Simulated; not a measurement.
# GaC (built on the sites of a database entry of TlC): phonon inputs changed, part 2 of 2

Which inputs matter for the phonons of GaC (built on the sites of a database entry of TlC), and which break the run?

DFT PBEsol, scalar-relativistic, plane waves, norm-conserving pseudopotentials.

So far, highest frequency on the path or at a solved wavevector (cm⁻¹): step 3 (the dispersion) 238.

The structure was built from a prototype and need not be the compound's stable phase.

## Step 5: Test: cold smearing 0.2 eV

The change under test: cold smearing 0.2 eV. Smearing changes how the states near the Fermi level or the gap screen a displacement. Against the base run the input also has a 2×2×2 q mesh.

input.yaml

```yaml
crystal:
  lattice:
    - [2.7754559291, 0.0, 0.0]
    - [0.0, 2.7754559291, 0.0]
    - [0.0, 0.0, 2.7754559291]
  atoms:
    - { symbol: Ga, position: [0.0, 0.0, 0.0] }
    - { symbol: C, position: [0.5, 0.5, 0.5] }
kpoints:
  mp_grid: { grid: [16, 16, 16] }
hamiltonian:
  xc: pbesol
  pseudopotentials: { kind: nc }
scf:
  occupations: { method: cold, width: 0.2 }
output:
  eigenvalues: true
phonons:
  method: dfpt
  qmesh: [2, 2, 2]
  temperatures: { t_max: 1000, t_step: 50 }
  qpath:
    path:
      - [[0.0, 0.0, 0.0], [0.0, 0.5, 0.0], [0.5, 0.5, 0.0], [0.0, 0.0, 0.0], [0.5, 0.5, 0.5], [0.0, 0.5, 0.0]]
      - [[0.5, 0.5, 0.5], [0.5, 0.5, 0.0]]
    npoints: 10
```

The run is started by

```console
$ dft run input.yaml --threads 4 --pin off --max-ram 7168MiB --backend cpu --events-out ev --progress --plain --runs-dir out
```

Numbers of over 12 decimals in the logs are rounded to 6 here.

Output:

```text
[...]
Crystal: 2 atoms, lattice volume = 21.380 Å³
Basis set: ecut = 1115.666836 eV, 1839 PW (Γ), exchange–correlation on 64×64×64 points (8 copies of the dense FFT grid, shifted against one another)
Bands: 13, of which v1, the nominal top of the filled ones, is band 9 counted from 1 (8 counted from 0)
Symmetry: 48 space group operations
k-points: 165 of 4096
[...]
SCF iter   1: F=—  HF=-2237.409581 eV  |F-HF|=—  |Δ(HF+E_count)|=         —  Δρ=3.86e-2  dr2=4.69e-1  ethr=3.10e-3  ⟨swp⟩=5.0  Hψ=11613  notcnv=0
[...]
SCF iter   8: F=-2237.280890 eV  HF=-2237.280890 eV  |F-HF|=3.64e-12  |Δ(HF+E_count)|=  9.91e-11  S|Δr|=    0.00e0  Δρ=2.25e-7  dr2=4.82e-12  ethr=1.00e-12  ⟨swp⟩=7.1  Hψ=10611  notcnv=0
SCF 1 converged in 8 iterations: F = -2237.280890 eV  dr2 = 4.82e-12
[...]
SCF converged after 8 iterations
[...]
Free energy (F): -2237.280890 eV
[...]
Internal energy: -2237.279798 eV  (E = F + TS)
E sigma→0 (E₀):  -2237.280526 eV
Entropy (-TS):   -0.001091 eV (-0.546 meV/atom)
Fermi energy:    13.430300 eV
[...]
--- Band table (eV; the first three rows and the last of 165) ---
  k-point 0: bands = [... 5 lower, -1.4396, 13.0943, 13.0943, 13.0943, 14.7068, 22.2050, 22.2050, 27.3526]
  k-point 1: bands = [... 5 lower, -1.4391, 12.3931, 13.1502, 13.1502, 15.1553, 22.2701, 22.4048, 27.2063]
  k-point 2: bands = [... 5 lower, -1.4375, 11.0922, 13.3138, 13.3138, 15.7852, 22.4658, 22.7750, 26.7794]
  k-point 164: bands = [... 5 lower, 6.2636, 11.0553, 11.0553, 11.0553, 14.2342, 14.2342, 14.2342, 15.6087]
[...]
ASR residual: 2.660e-4 → 0.000e0 eV/Å²; symmetrization residual: 3.921e-9 eV/Å²
  ASR residual per site (eV/Å²): 2.66e-4 8.94e-5
  Γ frequencies (cm⁻¹): -139.17 -139.17 -139.17 0.00 0.00 0.00
--- Phonons (arbitrary-q DFPT): 4 irreducible q on the 2×2×2 mesh ---
[...]
interpolated dispersion: 62 rows × 6 modes
[...]
```

It took 100 s on 4 threads of Arm Neoverse V1, shared host; peak memory 1.8 GiB; 6.5 min of CPU time.

Numbers from this step:

```
sum-rule residual before enforcement                    : 2.66e-4 eV/Å²
lowest frequency on the path                            : -453.3 cm⁻¹
highest frequency on the path or at a solved wavevector : 228.1 cm⁻¹
highest optical mode at the zone centre (no LO-TO term) : -139.2 cm⁻¹
lowest optical zone-centre mode                         : -139.2 cm⁻¹
lowest mode on the q mesh (acoustic modes at Γ apart)   : -453.3 cm⁻¹
```

Frequencies (cm⁻¹) solved at each irreducible wavevector; negative means imaginary. Frequencies by wavevector, by row:

| q in reciprocal lattice units | star | mode 1 | mode 2 | mode 3 | mode 4 | mode 5 | mode 6 |
| --- | --- | --- | --- | --- | --- | --- | --- |
| 0 0 0 | 1 | -139.2 | -139.2 | -139.2 | 0 | 0 | 0 |
| 0 0 -0.5 | 3 | -341.1 | -341.1 | -70.9 | -70.9 | 181.7 | 228.1 |
| 0 -0.5 -0.5 | 3 | -453.3 | -114.7 | 177.8 | 177.8 | 217.9 | 217.9 |
| -0.5 -0.5 -0.5 | 1 | -284.7 | -284.7 | -284.7 | 173 | 173 | 173 |

Patterns of degenerate modes are one choice out of their space. Modes at Γ, with each element's share of the kinetic energy (negative means imaginary):

| mode | frequency (cm⁻¹) | symmetry | Ga % | C % |
| --- | --- | --- | --- | --- |
| 1 | -139.2 | T1u | 15 | 85 |
| 2 | -139.2 | T1u | 15 | 85 |
| 3 | -139.2 | T1u | 15 | 85 |
| 4 | 0.0 | acoustic | 85 | 15 |
| 5 | 0.0 | acoustic | 85 | 15 |
| 6 | 0.0 | acoustic | 85 | 15 |

With cold smearing 0.2 eV the modes at Γ move by up to 0.5 cm⁻¹.

## Step 6: Test: SCF threshold 1e-07 eV

The change under test: SCF threshold 1e-07 eV. Left out, the threshold of a response run is 1e-10 eV or tighter, since second derivatives need a tighter ground state than energies do; the typed value is looser. Against the base run the input also has a 2×2×2 q mesh.

Changes to input.yaml since step 5:

```diff
@@ -14,3 +14,4 @@
 scf:
-  occupations: { method: cold, width: 0.2 }
+  occupations: { method: methfessel_paxton, width: 0.15 }
+  convergence: { dr2_threshold: 1.0e-07 }
 output:
```

Output:

```text
Engine: dft, aarch64-unknown-linux-gnu
Pseudopotentials: kind: nc
Pseudopotential: Ga, nc, valence charge 13, recommended cutoff 1088.45545 eV (normal), Ga.nc.paw (PseudoDojo's, or run here from an input of PseudoDojo's: the run reads no file of this project's for it)
Pseudopotential: C, nc, valence charge 4, recommended cutoff 1115.666836 eV (normal), C.nc.paw (PseudoDojo's, or run here from an input of PseudoDojo's: the run reads no file of this project's for it)
Functional definition: PBEsol
  exchange = pbesol_x
  correlation = pbesol_c
Crystal: 2 atoms, lattice volume = 21.380 Å³
Basis set: ecut = 1115.666836 eV, 1839 PW (Γ), exchange–correlation on 64×64×64 points (8 copies of the dense FFT grid, shifted against one another)
Bands: 13, of which v1, the nominal top of the filled ones, is band 9 counted from 1 (8 counted from 0)
Symmetry: 48 space group operations
k-points: 165 of 4096
Non-local potential: Ga, projectors of the file, l = 0: 2, l = 1: 2, l = 2: 2
Non-local potential: C, projectors of the file, l = 0: 2, l = 1: 2
Initial density: superposition of atomic densities (chi_scale 0.1, normalization cell, long waves kept (reshape's long-wave potential 0.00 eV rms))
Initial wavefunctions: pseudopotential atomic-orbital guess
Functional: x = pbesol(κ = 0.804, μ = 0.123457), c = pbesol(β = 0.046)
SCF iter   1: F=—  HF=-2237.410052 eV  |F-HF|=—  |Δ(HF+E_count)|=         —  Δρ=3.85e-2  dr2=4.65e-1  ethr=3.10e-3  ⟨swp⟩=5.1  Hψ=11730  notcnv=0
preconditioner: auto → none  [metal: Δε(μ)=0.013 eV  Ē_g=17.278 eV  σ=0.150 eV  W_gap=0.08  n_scr=6 (ndim 8)  ℏωp=33.1 eV  f_vac=0.000  D(μ)=0.81/eV (n_scr^D=6)  sad-step TF]
SCF iter   2: F=—  HF=-2237.305668 eV  |F-HF|=—  |Δ(HF+E_count)|=   1.04e-1  S|Δr|=    0.00e0  Δρ=1.91e-2  dr2=9.50e-2  ethr=2.73e-3  ⟨swp⟩=1.8  Hψ=3869  notcnv=0  defer=1
SCF iter   3: F=—  HF=-2237.281070 eV  |F-HF|=—  |Δ(HF+E_count)|=   2.46e-2  S|Δr|=    0.00e0  Δρ=3.23e-3  dr2=1.28e-3  ethr=5.59e-4  ⟨swp⟩=1.4  Hψ=2330  notcnv=0  defer=14
SCF iter   4: F=—  HF=-2237.280927 eV  |F-HF|=—  |Δ(HF+E_count)|=   1.43e-4  S|Δr|=    0.00e0  Δρ=4.06e-4  dr2=3.87e-5  ethr=7.53e-6  ⟨swp⟩=1.7  Hψ=2601  notcnv=0  defer=25
SCF iter   5: F=—  HF=-2237.280911 eV  |F-HF|=—  |Δ(HF+E_count)|=   1.65e-5  S|Δr|=    0.00e0  Δρ=6.85e-5  dr2=2.79e-7  ethr=2.28e-7  ⟨swp⟩=2.6  Hψ=3588  notcnv=0  defer=25
SCF iter   6: F=-2237.280911 eV  HF=-2237.280911 eV  |F-HF|=1.32e-8  |Δ(HF+E_count)|=   5.21e-9  S|Δr|=    0.00e0  Δρ=1.66e-5  dr2=1.84e-8  ethr=5.88e-10  ⟨swp⟩=10.7  Hψ=16367  notcnv=0
SCF 1 converged in 6 iterations: F = -2237.280911 eV  dr2 = 1.84e-8
phonons: the bands overlap, so this run is a metal and interpolates without the dipole-dipole term. If the crystal is really an insulator or semiconductor, its LO-TO splitting is missing
NSCF: frozen V_eff on 165 k-points
NSCF: frozen V_eff on 405 k-points
DFPT response loops at q = (0, 0, 0) (fractional): preconditioner auto → Kerker (q_TF=auto, 2.626 Å⁻¹) (partly filled bands, converged f_vac=0.000); β = 1.00, the filter's whole step (`scf.mixing.beta` (0.50) is not read by the response loops under this deck's `scf.mixing.preconditioner`; to damp them name `kerker` or `kerker_dos`, under which they read `scf.mixing.beta`, and type it under 1.00, their step now; both keys bind the ground state too); Broyden in place of MSR1
NSCF: frozen V_eff on 1458 k-points
DFPT response loops at q = (0, 0, -0.5) (fractional): mixed as the last ones told, above
NSCF: frozen V_eff on 1458 k-points
DFPT response loops at q = (0, -0.5, -0.5) (fractional): mixed as the last ones told, above
NSCF: frozen V_eff on 810 k-points
DFPT response loops at q = (-0.5, -0.5, -0.5) (fractional): mixed as the last ones told, above
```

The job ended after 2.1 min (4 threads; peak memory 1.8 GiB).

The run was cut off at the time limit after its SCF cycle had converged; no result of it is taken.

The program's message: “Warning: RAYON_NUM_THREADS=4 ignore”

## Step 7: Summary of results

- highest optical mode at the zone centre (no LO-TO term), base: -139 cm⁻¹
- lowest optical zone-centre mode, base: -139 cm⁻¹
- highest optical mode at the zone centre (no LO-TO term), cold smearing 0.2 eV: -139 cm⁻¹
- lowest optical zone-centre mode, cold smearing 0.2 eV: -139 cm⁻¹

What this shows: With another q mesh the run ended with an error: a q mesh that the k mesh doesn't hold. With cold smearing 0.2 eV the modes at Γ move by up to 0.5 cm⁻¹. With SCF threshold 1e-07 eV the run was stopped at its time limit after 124 s, which says nothing on the setting. The base run itself has imaginary modes: it ran to its end, but the structure is not a minimum. With no gap, or one that is small against the smearing, the frequencies hang on the k mesh and the smearing, most of all near Kohn anomalies. The phonon runs are without spin polarisation, although the cell has an odd electron count. The starting cell was built on a prototype and not taken from a measurement, so the phase need not exist. These are harmonic frequencies at zero temperature: anharmonic shifts, linewidths and thermal expansion are left out.

[Logs are printed without paths, hosts, clocks, repeated set-up lines and the standing remarks that a program may print on its own settings, such as how far it seeks lower states.]

[Hosts, paths, dates, database ids (printed as entryN), source tags and the programs' standing remarks are cut or masked in the printed files.]
